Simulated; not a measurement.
```xyz
25
Lattice="2.751 0.000 0.000 -1.375 2.382 0.000 0.000 0.000 73.092" Properties=species:S:1:pos:R:3 subject="Pd(111) / 4.5 Å / 3 layers Au(111) / 4.5 Å / Pd(111) under bias" method="plane-wave DFT, PBE, PAW files; density and current solved under bias between two reservoirs (Landauer), atoms on ideal sites; PAW set soft_1" program="unnamed code" settings_of_one_run="cutoff 420 eV, 8×8×1 k-mesh, Fermi-Dirac occupations, smearing width 0.1 eV, lead face Pd(111), film Au(111), film layers 3, gap left 4.5 Å, gap right 4.5 Å, PAW set soft 1" cost="2 runs, 8.3 min in all on 4 threads of Intel Xeon 6975P-C (Granite Rapids), shared host (the runs of this entry)" notes="The program’s warnings: xc potential rough in thin density. On every other k-point the current without the probe differs by up to 71 % (at 0.5 V), so these currents give the order of magnitude alone. Spin-orbit coupling is left out, which matters for Au." conductance_at_0_v_with_the_probe="4.6e13 S/m²" current_density_at_0p5_v_with_the_probe="2.37e13 A/m²" voltage_drop_at_0p5_v_with_the_probe="0.495 V"
Pd    0.000    0.000    7.000
Pd    0.000    1.588    9.246
Pd    1.375    0.794   11.492
Pd    0.000    0.000   13.737
Pd    0.000    1.588   15.983
Pd    1.375    0.794   18.229
Pd    0.000    0.000   20.475
Pd    0.000    1.588   22.720
Pd    1.375    0.794   24.966
Pd    0.000    0.000   27.212
Pd    0.000    1.588   29.458
Au    1.375    0.794   33.958
Au    0.000    0.000   36.546
Au    0.000    1.588   39.134
Pd    0.000    0.000   43.634
Pd    0.000    1.588   45.880
Pd    1.375    0.794   48.126
Pd    0.000    0.000   50.372
Pd    0.000    1.588   52.617
Pd    1.375    0.794   54.863
Pd    0.000    0.000   57.109
Pd    0.000    1.588   59.355
Pd    1.375    0.794   61.600
Pd    0.000    0.000   63.846
Pd    0.000    1.588   66.092
```

[Logs are printed without paths, hosts, clocks, repeated set-up lines and the standing remarks that a program may print on its own settings, such as how far it seeks lower states.]

[Hosts, paths, dates, database ids (printed as entryN), source tags and the programs' standing remarks are cut or masked in the printed files.]
